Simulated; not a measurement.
**I(V) of Pd(111) / 4.0 Å vacuum / Rh(111)**

How does Pd(111) / 4.0 Å vacuum / Rh(111) conduct as the bias rises, and where does the voltage fall?

Program: an electronic-structure code. Level of theory: plane-wave DFT, PBE, PAW files; density and current solved under bias between two reservoirs (Landauer), atoms on ideal sites; PAW set soft_1, in the first sound run; inputs show where later runs differ. Results are calculated unless marked as measured.

## (1) The starting structure

The cell holds 23 atoms: 11 Pd and 12 Rh. Its edges and angles: a = 2.751 Å, b = 2.751 Å, c = 63.546 Å, α = 90.0°, β = 90.0°, γ = 120.0°. It derives from Pd and Rh. Regions: left lead, 11 atoms (11 Pd); right lead, 12 atoms (12 Rh). Vacuum lies along c.

## (2) The bias sweep

The density is solved on a 8×8 mesh with one point along the slab's normal, since vacuum closes the cell; the transmission takes a finer 18×18 mesh, because tunnelling weighs small parts of the zone. The current is taken at 300 K, and the energy step of 0.036 eV resolves that Fermi function; the density is filled with the wider smearing of 0.1 eV, which the coarser mesh needs. The outer part of each lead acts as a reservoir. Both signs of the bias are run because the two electrodes differ.

File input.yaml:

```yaml
crystal:
  lattice:
    - [2.7505039575, 0.0, 0.0]
    - [-1.3752519787, 2.3820063004, 0.0]
    - [0.0, 0.0, 63.5460065577]
  atoms:
    - { symbol: Pd, position: [0.0, 0.0, 0.1101564108] }
    - { symbol: Pd, position: [0.3333333333, 0.6666666667, 0.1454973739] }
    - { symbol: Pd, position: [0.6666666667, 0.3333333333, 0.1808383371] }
    - { symbol: Pd, position: [0.0, 0.0, 0.2161793002] }
    - { symbol: Pd, position: [0.3333333333, 0.6666666667, 0.2515202634] }
    - { symbol: Pd, position: [0.6666666667, 0.3333333333, 0.2868612266] }
    - { symbol: Pd, position: [0.0, 0.0, 0.3222021897] }
    - { symbol: Pd, position: [0.3333333333, 0.6666666667, 0.3575431529] }
    - { symbol: Pd, position: [0.6666666667, 0.3333333333, 0.3928841161] }
    - { symbol: Pd, position: [0.0, 0.0, 0.4282250792] }
    - { symbol: Pd, position: [0.3333333333, 0.6666666667, 0.4635660424] }
    - { symbol: Rh, position: [0.0, 0.0, 0.5265125628] }
    - { symbol: Rh, position: [0.3333333333, 0.6666666667, 0.5595426561] }
    - { symbol: Rh, position: [0.6666666667, 0.3333333333, 0.5925727495] }
    - { symbol: Rh, position: [0.0, 0.0, 0.6256028428] }
    - { symbol: Rh, position: [0.3333333333, 0.6666666667, 0.6586329361] }
    - { symbol: Rh, position: [0.6666666667, 0.3333333333, 0.6916630294] }
    - { symbol: Rh, position: [0.0, 0.0, 0.7246931227] }
    - { symbol: Rh, position: [0.3333333333, 0.6666666667, 0.757723216] }
    - { symbol: Rh, position: [0.6666666667, 0.3333333333, 0.7907533093] }
    - { symbol: Rh, position: [0.0, 0.0, 0.8237834026] }
    - { symbol: Rh, position: [0.3333333333, 0.6666666667, 0.8568134959] }
    - { symbol: Rh, position: [0.6666666667, 0.3333333333, 0.8898435892] }
kpoints:
  mp_grid: { grid: [8, 8, 1] }
hamiltonian:
  xc: pbe
  pseudopotentials: { kind: paw, paw: { folder: soft_1 } }
scf:
  occupations: { method: fermi_dirac, width: 0.1 }
  max_iter: 80
output:
  current_voltage:
    leads: [[4, 5], [16, 17]]
    bias: [0.3, -0.3, 0.6, -0.6]
    kmesh: [18, 18]
    de: 0.036
    electrode_ends: [10, 11]
  write_potential: true
  write_density: true
  volumetric_format: npy
  elf: true
```

Started as:

```bash
$ dft run input.yaml --threads 4 --pin off --max-ram 15360MiB --backend cpu --events-out ev --progress --plain --runs-dir out
```

Numbers of over 12 decimals in the logs are rounded to 6 here.

What it wrote:

```text
Engine: dft, aarch64-unknown-linux-gnu
Pseudopotentials: kind: paw
Pseudopotential: Pd, paw, valence charge 18, recommended cutoff 420 eV (normal), soft_1/Pd.paw
Pseudopotential: Rh, paw, valence charge 17, recommended cutoff 420 eV (normal), soft_1/Rh.paw
Functional definition: PBE
  parameter kappa = 0.804
  parameter beta = 0.066725
  exchange = pbe_x(kappa = kappa, mu = beta*pi^2/3)
  correlation = pbe_c(beta = beta)
Crystal: 23 atoms, lattice volume = 416.335 Å³
Basis set: ecut = 420 eV, 8127 PW (Γ)
Bands: 242, of which v1, the nominal top of the filled ones, is band 201 counted from 1 (200 counted from 0)
Symmetry: 6 space group operations
Space group: P3m1 (ITA 156), of the structure as read, at distance tolerance 7.5e-5 Å
k-points: 10 of 64 (time reversal used)
Non-local potential: Pd, projectors of the file, l = 0: 2, l = 1: 2, l = 2: 2, l = 3: 1
Non-local potential: Rh, projectors of the file, l = 0: 3, l = 1: 2, l = 2: 2, l = 3: 1
PAW form: soft (Blöchl's): semilocal exchange-correlation on the pseudo side does not see the compensation charge
PAW one-centre angular grid: Pd, 590 points (default); XC on 64 Gauss nodes
PAW one-centre angular grid: Rh, 590 points (default); XC on 64 Gauss nodes
Initial wavefunctions: pseudopotential atomic-orbital guess
Functional: x = pbe(κ = 0.804, μ = 0.219515), c = pbe(β = 0.066725)
SCF iter   1: F=—  HF=-153596.815877 eV  |F-HF|=—  |Δ(HF+E_count)|=         —  Δρ=2.70e-1  dr2=4.78e4  ethr=3.10e-3  ⟨swp⟩=6.0  Hψ=9361  notcnv=0  defer=51
preconditioner: auto → LDOS  [metal: Δε(μ)=0.014 eV  Ē_g=7.363 eV  σ=0.100 eV  W_gap=0.03  n_scr=132 (ndim 8)  ℏωp=26.9 eV  f_vac=0.195  D(μ)=19.90/eV (n_scr^D=220)  β→1.0]
SCF iter   2: F=—  HF=-153600.620637 eV  |F-HF|=—  |Δ(HF+E_count)|=    3.80e0  Δρ=2.33e-1  dr2=1.86e4  ethr=3.10e-3  ⟨swp⟩=3.2  Hψ=6461  notcnv=0  defer=126
SCF iter   3: F=—  HF=-153546.770461 eV  |F-HF|=—  |Δ(HF+E_count)|=    5.39e1  Δρ=8.27e-2  dr2=6.63e3  ethr=3.10e-3  ⟨swp⟩=3.0  Hψ=6312  notcnv=0  defer=111
SCF iter   4: F=—  HF=-153538.155363 eV  |F-HF|=—  |Δ(HF+E_count)|=    8.62e0  Δρ=7.23e-2  dr2=3.68e3  ethr=3.10e-3  ⟨swp⟩=2.1  Hψ=3068  notcnv=0  defer=143
SCF iter   5: F=—  HF=-153536.259053 eV  |F-HF|=—  |Δ(HF+E_count)|=    1.90e0  Δρ=7.08e-2  dr2=3.72e3  ethr=3.10e-3  ⟨swp⟩=2.0  Hψ=2924  notcnv=0  defer=151
SCF iter   6: F=—  HF=-153534.515464 eV  |F-HF|=—  |Δ(HF+E_count)|=    1.74e0  Δρ=1.75e-2  dr2=2.03e2  ethr=3.10e-3  ⟨swp⟩=1.7  Hψ=2808  notcnv=0  defer=143
SCF iter   7: F=—  HF=-153534.416479 eV  |F-HF|=—  |Δ(HF+E_count)|=   9.90e-2  Δρ=5.72e-3  dr2=1.18e1  ethr=3.10e-3  ⟨swp⟩=1.3  Hψ=2282  notcnv=0  defer=143
SCF iter   8: F=—  HF=-153534.407422 eV  |F-HF|=—  |Δ(HF+E_count)|=   9.06e-3  Δρ=3.34e-3  dr2=6.96e0  ethr=2.95e-3  ⟨swp⟩=1.2  Hψ=2275  notcnv=0  defer=143
SCF iter   9: F=—  HF=-153534.402006 eV  |F-HF|=—  |Δ(HF+E_count)|=   5.42e-3  Δρ=4.20e-4  dr2=1.16e-2  ethr=1.73e-3  ⟨swp⟩=1.5  Hψ=2398  notcnv=0  defer=145
SCF iter  10: F=—  HF=-153534.393820 eV  |F-HF|=—  |Δ(HF+E_count)|=   8.19e-3  Δρ=1.19e-3  dr2=9.46e-1  ethr=2.88e-6  ⟨swp⟩=2.3  Hψ=3517  notcnv=0  defer=146
SCF iter  11: F=—  HF=-153534.393361 eV  |F-HF|=—  |Δ(HF+E_count)|=   4.60e-4  Δρ=3.51e-4  dr2=9.03e-2  ethr=2.88e-6  ⟨swp⟩=1.0  Hψ=2273  notcnv=0  defer=146
SCF iter  12: F=—  HF=-153534.393314 eV  |F-HF|=—  |Δ(HF+E_count)|=   4.70e-5  Δρ=7.96e-5  dr2=1.31e-3  ethr=2.88e-6  ⟨swp⟩=1.0  Hψ=2318  notcnv=0  defer=146
SCF iter  13: F=—  HF=-153534.393291 eV  |F-HF|=—  |Δ(HF+E_count)|=   2.29e-5  Δρ=3.45e-5  dr2=8.24e-5  ethr=3.27e-7  ⟨swp⟩=1.3  Hψ=2455  notcnv=0  defer=146
SCF iter  14: F=—  HF=-153534.394201 eV  |F-HF|=—  |Δ(HF+E_count)|=   9.10e-4  Δρ=1.11e-5  dr2=1.55e-6  ethr=2.05e-8  ⟨swp⟩=1.3  Hψ=2500  notcnv=0  defer=147
SCF iter  15: F=—  HF=-153534.394201 eV  |F-HF|=—  |Δ(HF+E_count)|=   4.83e-8  Δρ=4.32e-6  dr2=3.51e-7  ethr=3.86e-10  ⟨swp⟩=2.2  Hψ=3216  notcnv=0  defer=147
SCF iter  16: F=—  HF=-153534.394201 eV  |F-HF|=—  |Δ(HF+E_count)|=   2.82e-9  Δρ=2.10e-6  dr2=2.04e-7  ethr=2.49e-11  ⟨swp⟩=12.4  Hψ=8205  notcnv=0
SCF iter  17: F=-153534.394201 eV  HF=-153534.394201 eV  |F-HF|=2.74e-8  |Δ(HF+E_count)|=   5.03e-9  Δρ=9.85e-7  dr2=2.80e-8  ethr=2.49e-11  ⟨swp⟩=1.3  Hψ=4895  notcnv=0
SCF 1 converged in 17 iterations: F = -153534.394201 eV  dr2 = 2.80e-8
  greatest PAW one-centre occupation: 1.000 electrons in one spin orbital (limit 2), on the Rh atom at site 20 (counted from 0), in its partial waves of l = 0
bias +0 V, iteration  1: dr2 1.52e-1 eV, mean Fermi level 15.4585 eV
bias +0 V, iteration  2: dr2 4.09e-3 eV, mean Fermi level 15.4593 eV
bias +0 V, iteration  3: dr2 3.76e-3 eV, mean Fermi level 15.4591 eV
bias +0 V, iteration  4: dr2 5.51e-4 eV, mean Fermi level 15.4598 eV
bias +0 V, iteration  5: dr2 7.50e-5 eV, mean Fermi level 15.4600 eV
bias +0 V, iteration  6: dr2 5.51e-6 eV, mean Fermi level 15.4601 eV
bias +0 V, iteration  7: dr2 4.81e-6 eV, mean Fermi level 15.4601 eV
bias +0 V, iteration  8: dr2 1.15e-6 eV, mean Fermi level 15.4601 eV
bias +0 V, iteration  9: dr2 4.53e-7 eV, mean Fermi level 15.4601 eV
bias +0 V, iteration 10: dr2 1.08e-7 eV, mean Fermi level 15.4601 eV
bias +0 V, iteration 11: dr2 1.23e-8 eV, mean Fermi level 15.4601 eV
bias +0.3 V, iteration  1: dr2 6.90e2 eV, mean Fermi level 15.4605 eV
bias +0.3 V, iteration  2: dr2 9.05e1 eV, mean Fermi level 15.4597 eV
bias +0.3 V, iteration  3: dr2 6.97e-1 eV, mean Fermi level 15.4637 eV
bias +0.3 V, iteration  4: dr2 4.02e-2 eV, mean Fermi level 15.4634 eV
bias +0.3 V, iteration  5: dr2 5.38e-5 eV, mean Fermi level 15.4628 eV
bias +0.3 V, iteration  6: dr2 2.45e-4 eV, mean Fermi level 15.4628 eV
bias +0.3 V, iteration  7: dr2 5.67e-4 eV, mean Fermi level 15.4623 eV
bias +0.3 V, iteration  8: dr2 8.93e-5 eV, mean Fermi level 15.4628 eV
bias +0.3 V, iteration  9: dr2 4.47e-6 eV, mean Fermi level 15.4627 eV
bias +0.3 V, iteration 10: dr2 2.96e-7 eV, mean Fermi level 15.4627 eV
bias +0.3 V, iteration 11: dr2 1.34e-7 eV, mean Fermi level 15.4627 eV
bias +0.3 V, iteration 12: dr2 1.90e-8 eV, mean Fermi level 15.4627 eV
bias -0.3 V, iteration  1: dr2 1.35e-1 eV, mean Fermi level 15.4580 eV
bias -0.3 V, iteration  2: dr2 2.13e-2 eV, mean Fermi level 15.4581 eV
bias -0.3 V, iteration  3: dr2 1.81e-4 eV, mean Fermi level 15.4575 eV
bias -0.3 V, iteration  4: dr2 1.40e-5 eV, mean Fermi level 15.4576 eV
bias -0.3 V, iteration  5: dr2 1.71e-5 eV, mean Fermi level 15.4580 eV
bias -0.3 V, iteration  6: dr2 7.43e-6 eV, mean Fermi level 15.4578 eV
bias -0.3 V, iteration  7: dr2 2.18e-7 eV, mean Fermi level 15.4578 eV
bias -0.3 V, iteration  8: dr2 5.03e-8 eV, mean Fermi level 15.4578 eV
bias +0.6 V, iteration  1: dr2 1.07e0 eV, mean Fermi level 15.4665 eV
bias +0.6 V, iteration  2: dr2 2.06e-1 eV, mean Fermi level 15.4647 eV
bias +0.6 V, iteration  3: dr2 4.25e-3 eV, mean Fermi level 15.4656 eV
bias +0.6 V, iteration  4: dr2 6.80e-4 eV, mean Fermi level 15.4651 eV
bias +0.6 V, iteration  5: dr2 9.84e-5 eV, mean Fermi level 15.4655 eV
bias +0.6 V, iteration  6: dr2 1.86e-5 eV, mean Fermi level 15.4654 eV
bias +0.6 V, iteration  7: dr2 5.54e-6 eV, mean Fermi level 15.4653 eV
bias +0.6 V, iteration  8: dr2 7.02e-7 eV, mean Fermi level 15.4653 eV
bias +0.6 V, iteration  9: dr2 9.68e-8 eV, mean Fermi level 15.4653 eV
bias -0.6 V, iteration  1: dr2 1.10e0 eV, mean Fermi level 15.4574 eV
bias -0.6 V, iteration  2: dr2 1.64e-1 eV, mean Fermi level 15.4557 eV
bias -0.6 V, iteration  3: dr2 4.30e-3 eV, mean Fermi level 15.4559 eV
bias -0.6 V, iteration  4: dr2 1.83e-4 eV, mean Fermi level 15.4561 eV
bias -0.6 V, iteration  5: dr2 2.20e-3 eV, mean Fermi level 15.4571 eV
bias -0.6 V, iteration  6: dr2 1.33e-4 eV, mean Fermi level 15.4565 eV
bias -0.6 V, iteration  7: dr2 1.60e-6 eV, mean Fermi level 15.4565 eV
bias -0.6 V, iteration  8: dr2 9.18e-8 eV, mean Fermi level 15.4565 eV
transmission: 134 of 1332 steps passed
transmission: 269 of 1332 steps passed
[...]
transmission: 1332 of 1332 steps passed
WARN: The output density's exchange-correlation potential varies sharply where the density is thin. Do not read a vacuum level from v_tot or v_xc, or from such a field of the output density. On a cell that repeats whose density bears no net charge and no dipole along the vacuum's axis use v_es (v_loc + v_h of the components); under efield.dipole_correction with no amplitude use v_es + v_field, which holds any externa [...]
SCF converged after 17 iterations
Free energy (F): -153534.394201 eV
Harris-Foulkes:  -153534.394201 eV  (|F-HF|=2.74e-8)
Internal energy: -153533.092326 eV  (E = F + TS)
E sigma→0 (E₀):  -153533.743264 eV
Entropy (-TS):   -1.301875 eV (-56.603 meV/atom)
Fermi energy:    15.455708 eV
--- Per-component energies (eV) ---
  E_band       = -4775.901000
  E_kinetic    = 11384.544199
  E_local      = -755540.693863  (includes V_loc(G=0)·N_el)
  E_nonlocal   = 7660.567386
  E_hartree    = 372423.161964
  E_xc         = -3943.537732
  E_vxc        = -4963.312788  (∫ρ·V_xc dr)
  E_paw        = -85161.396808  (= ΣΔE_a)
  E_vpaw       = -8163.313594  (= ΣTr[D̂ρ^β])
  E_aug_tail   = 0.003312  (compensation charges beyond the density's cutoff)
  E_ewald      = 299644.259216
  E_smearing   = -1.301875  (= −TS)
  E_closure    = -0.000000  (closes the sum)
  Σ components = -153534.394201   (vs F -153534.394201, Δ=0.00e0)
--- Band table (eV; the first three rows and the last of 10) ---
  k-point 0: bands = [... 197 lower, 14.4840, 14.5202, 14.5202, 14.5255, 14.5255, 14.7098, 14.7098, 14.7560, ... 37 higher]
  k-point 1: bands = [... 197 lower, 14.3787, 14.4381, 14.4954, 14.5237, 14.5344, 14.5978, 14.6797, 14.6982, ... 37 higher]
  k-point 2: bands = [... 197 lower, 14.5630, 14.5912, 14.6602, 14.6894, 14.7539, 14.7840, 14.9113, 14.9293, ... 37 higher]
  k-point 9: bands = [... 197 lower, 15.4724, 15.5637, 15.6599, 15.7307, 15.8331, 15.8564, 15.9279, 15.9686, ... 37 higher]
--- Current–voltage curve ---
  leads      : [4, 5] from 7.00 to 29.46 and [16, 17] from 33.46 to 56.55 Å, reservoirs outside 21.29 and 41.85
  electrodes : end at 29.46 and 33.46 Å
  density    : 264 bands, filled at a thermal energy of 1.000e-1 eV; current at 300 K
  bias (V)   current (A)   every other point   every other energy   edges, levels   drop (V)   electrons moved   misfit (meV)   iterations
        +0      0.0000e0            0.0000e0             0.0000e0        0.0000e0     +0.000            0.00e0           28.9   11
      +0.3     7.5536e-6           7.5834e-6            7.5691e-6       3.5541e-8     +0.271           4.66e-3           29.5   12
      -0.3    -5.8859e-6          -5.8724e-6           -5.8680e-6       4.9955e-9     -0.276          -4.89e-3           28.4   8
      +0.6     1.5776e-5           1.6037e-5            1.5776e-5       1.3522e-7     +0.538           8.99e-3           30.7   9
      -0.6    -1.1409e-5          -1.1588e-5           -1.1398e-5       1.1896e-7     -0.550          -9.53e-3           27.3   8
  At 0 V the conductance is 2.1297e-5 S, 3.2506e14 S/m².
```

It took 13 min on 4 threads of Arm Neoverse V1, shared host; peak memory 3 GiB; 44 min of CPU time.

Numbers from this step:

```
free energy                               : -153534.3942 eV
energy at zero smearing                   : -153533.7433 eV
Fermi energy                              : 15.46 eV
conductance at 0 V                        : 3.25e14 S/m²
conductance at 0 V per cell               : 0.2749 G₀
current at 0.3 V                          : 7.55e-6 A
voltage drop at 0.3 V                     : 0.2709 V
current at -0.3 V                         : -5.89e-6 A
voltage drop at -0.3 V                    : -0.2756 V
current at 0.6 V                          : 1.58e-5 A
voltage drop at 0.6 V                     : 0.5381 V
current at -0.6 V                         : -1.14e-5 A
voltage drop at -0.6 V                    : -0.5495 V
cell area                                 : 6.552 Å²
I/V at the lowest positive bias, per cell : 0.3250 G₀
```

Cell area 6.552 Å². Table of current through one cell, I by bias:

```
bias (V)  current through one cell, I (μA)
  -0.600                             -11.4
  -0.300                             -5.89
   0.000                                 0
   0.300                              7.55
   0.600                              15.8
```

Curves for up to five of the biases; the window between the two Fermi levels is ±V/2. The transmission per spin, zone mean by energy, zero at the mean Fermi level; read off at these points:

```
energy (eV)    0 V  0.3 V  -0.3 V  0.6 V  -0.6 V
     -0.576      -      -       -  0.375   0.298
     -0.504      -      -       -  0.388   0.359
     -0.396      -  0.397   0.337  0.360   0.313
     -0.324      -  0.378   0.337  0.341   0.291
     -0.252  0.386  0.365   0.330  0.372   0.270
     -0.180  0.349  0.368   0.328  0.377   0.249
     -0.072  0.288  0.379   0.266  0.366   0.239
      0.000  0.274  0.327   0.236  0.354   0.246
      0.036  0.284  0.304   0.221  0.352   0.247
      0.072  0.260  0.290   0.226  0.350   0.241
      0.180  0.235  0.253   0.249  0.294   0.209
      0.216  0.246  0.246   0.247  0.277   0.221
      0.252  0.228  0.244   0.237  0.260   0.231
      0.324      -  0.231   0.234  0.236   0.270
      0.396      -  0.227   0.240  0.225   0.258
      0.504      -      -       -  0.219   0.253
      0.576      -      -       -  0.219   0.256
```

The open channels of the leads at 0 V, zone mean by energy, zero at the Fermi level:

```
energy (eV)  channels left  channels right
     -0.288           1.98            1.76
     -0.252           2.13            1.80
     -0.216           2.02            1.76
     -0.180           1.94            1.76
     -0.144           1.83            1.74
     -0.108           1.81            1.74
     -0.072           1.59            1.78
     -0.036           1.43            1.78
      0.000           1.30            1.87
      0.036           1.02            1.85
      0.072           1.04            1.93
      0.108          0.910            2.07
      0.144          0.910            2.06
      0.180          0.781            2.04
      0.216          0.651            2.07
      0.252          0.568            2.07
      0.288          0.485            2.27
```

Hartree potential energy less that at 0 V, planar mean against z:

```
z (Å)  0.3 V (eV)  -0.3 V (eV)  0.6 V (eV)  -0.6 V (eV)
  0.0      9.3e-4     -0.00248     0.00101     -0.00432
  2.5      0.0697      -0.0710       0.139       -0.141
  5.0       0.136       -0.135       0.273       -0.271
  7.5       0.152       -0.152       0.304       -0.303
 10.0       0.151       -0.151       0.303       -0.300
 12.5       0.147       -0.147       0.294       -0.292
 15.0       0.142       -0.143       0.283       -0.284
 17.5       0.138       -0.140       0.274       -0.279
 20.0       0.138       -0.140       0.274       -0.280
 22.5       0.142       -0.143       0.285       -0.286
 25.0       0.143       -0.144       0.287       -0.288
 27.5       0.141       -0.142       0.281       -0.282
 30.0       0.123       -0.127       0.241       -0.256
 32.5      -0.115        0.118      -0.227        0.230
 35.0      -0.133        0.135      -0.262        0.265
 37.5      -0.139        0.140      -0.274        0.277
 40.0      -0.138        0.139      -0.273        0.278
 42.5      -0.132        0.135      -0.262        0.270
 45.0      -0.131        0.134      -0.260        0.267
 47.5      -0.136        0.138      -0.272        0.277
 50.0      -0.144        0.145      -0.288        0.291
 52.5      -0.146        0.147      -0.293        0.294
 55.0      -0.147        0.147      -0.294        0.295
 57.5      -0.146        0.147      -0.293        0.295
 60.0     -0.0956       0.0950      -0.194        0.191
 62.5     -0.0278       0.0263     -0.0567       0.0531
```

Electrostatic potential energy in the ca plane at fractional y = 0.667, with atoms of Pd and Rh within 0.2 Å of it. With pseudopotentials it is smooth inside the atoms' cores, unlike the true potential.

Ten even steps from '0' (-47 eV) to '9' (20 eV), each cell a mean:
```
99875689875689999999999999755789988998646888
99875689875689999999999999755789988998645888
89987789987789986689999999877898756898767898
79998999998999852258999999988997301589888999
58999999999999720027999999999985000279999999
58999999999999720027999999999985000279999999
69999999998999842248999999988997201489989999
89987899987789976679999999877898755798877898
```
Columns run along c (16.0 Å, from fractional 0.37 to 0.62 of the cell; values clipped at the 3rd and 97th percentile), rows up along a (2.8 Å). Atoms in or near the plane, at fractional coordinates: Pd at (0.46, 0.33), Rh at (0.56, 0.33).

ELF in the ca plane at fractional y = 0.667, with atoms of Pd and Rh within 0.2 Å of it. It is the smooth field of the valence electrons, not physical close to the nuclei.

Ten even steps from '0' (0.05) to '9' (0.74), each cell a mean:
```
21245422234432112221100012355322222222454222
21244422234431122221100012355322222222454222
22233321223321234432100012233222344322333222
42222211112212355553100012222223687522222222
52222111112222453354100012333324899732322212
52222111112222453354100012333324899732322212
42222211122222354453100012222223688522222222
22223321223321234432100012333222354322233222
```
Columns run along c (16.0 Å, from fractional 0.37 to 0.62 of the cell), rows up along a (2.8 Å). Atoms in or near the plane, at fractional coordinates: Pd at (0.46, 0.33), Rh at (0.56, 0.33).

Valence density in the ca plane at fractional y = 0.667, with atoms of Pd and Rh within 0.2 Å of it. It is the smooth field of the valence electrons, not physical close to the nuclei.

Ten steps, logarithmic in the rise over the least value, from '0' (0 e/Å³) to '9' (13 e/Å³), each cell a mean:
```
22345532245532122221000002455422222223454323
22345532245532122221000002355422222223455323
22234422234432235532000001344322454322344323
42222221122222368863100001222224687532232212
63212111112212489984100001122225899742222111
63212111112212489984100001122225899742222111
52222211122222368863100001222224788632222212
32234322234432245542000001344323455322343222
```
Columns run along c (16.0 Å, from fractional 0.37 to 0.62 of the cell), rows up along a (2.8 Å). Atoms in or near the plane, at fractional coordinates: Pd at (0.46, 0.33), Rh at (0.56, 0.33).

The biased cycles converged, and the potential of a lead differs from one period to the next by at most 31 meV, within some hundredths of an eV as wanted.

By hand: at 0.6 V the transmission averages 0.339 per spin between −V/2 and V/2, so I ≈ G0 T V = 7.748×10⁻⁵ S × 0.339 × 0.6 V = 1.6e-5 A, against 1.6e-5 A from the program's sum.

(Continued in part 2 of 2.)

[Logs are printed without paths, hosts, clocks, repeated set-up lines and the standing remarks that a program may print on its own settings, such as how far it seeks lower states.]

[Hosts, paths, dates, database ids (printed as entryN), source tags and the programs' standing remarks are cut or masked in the printed files.]
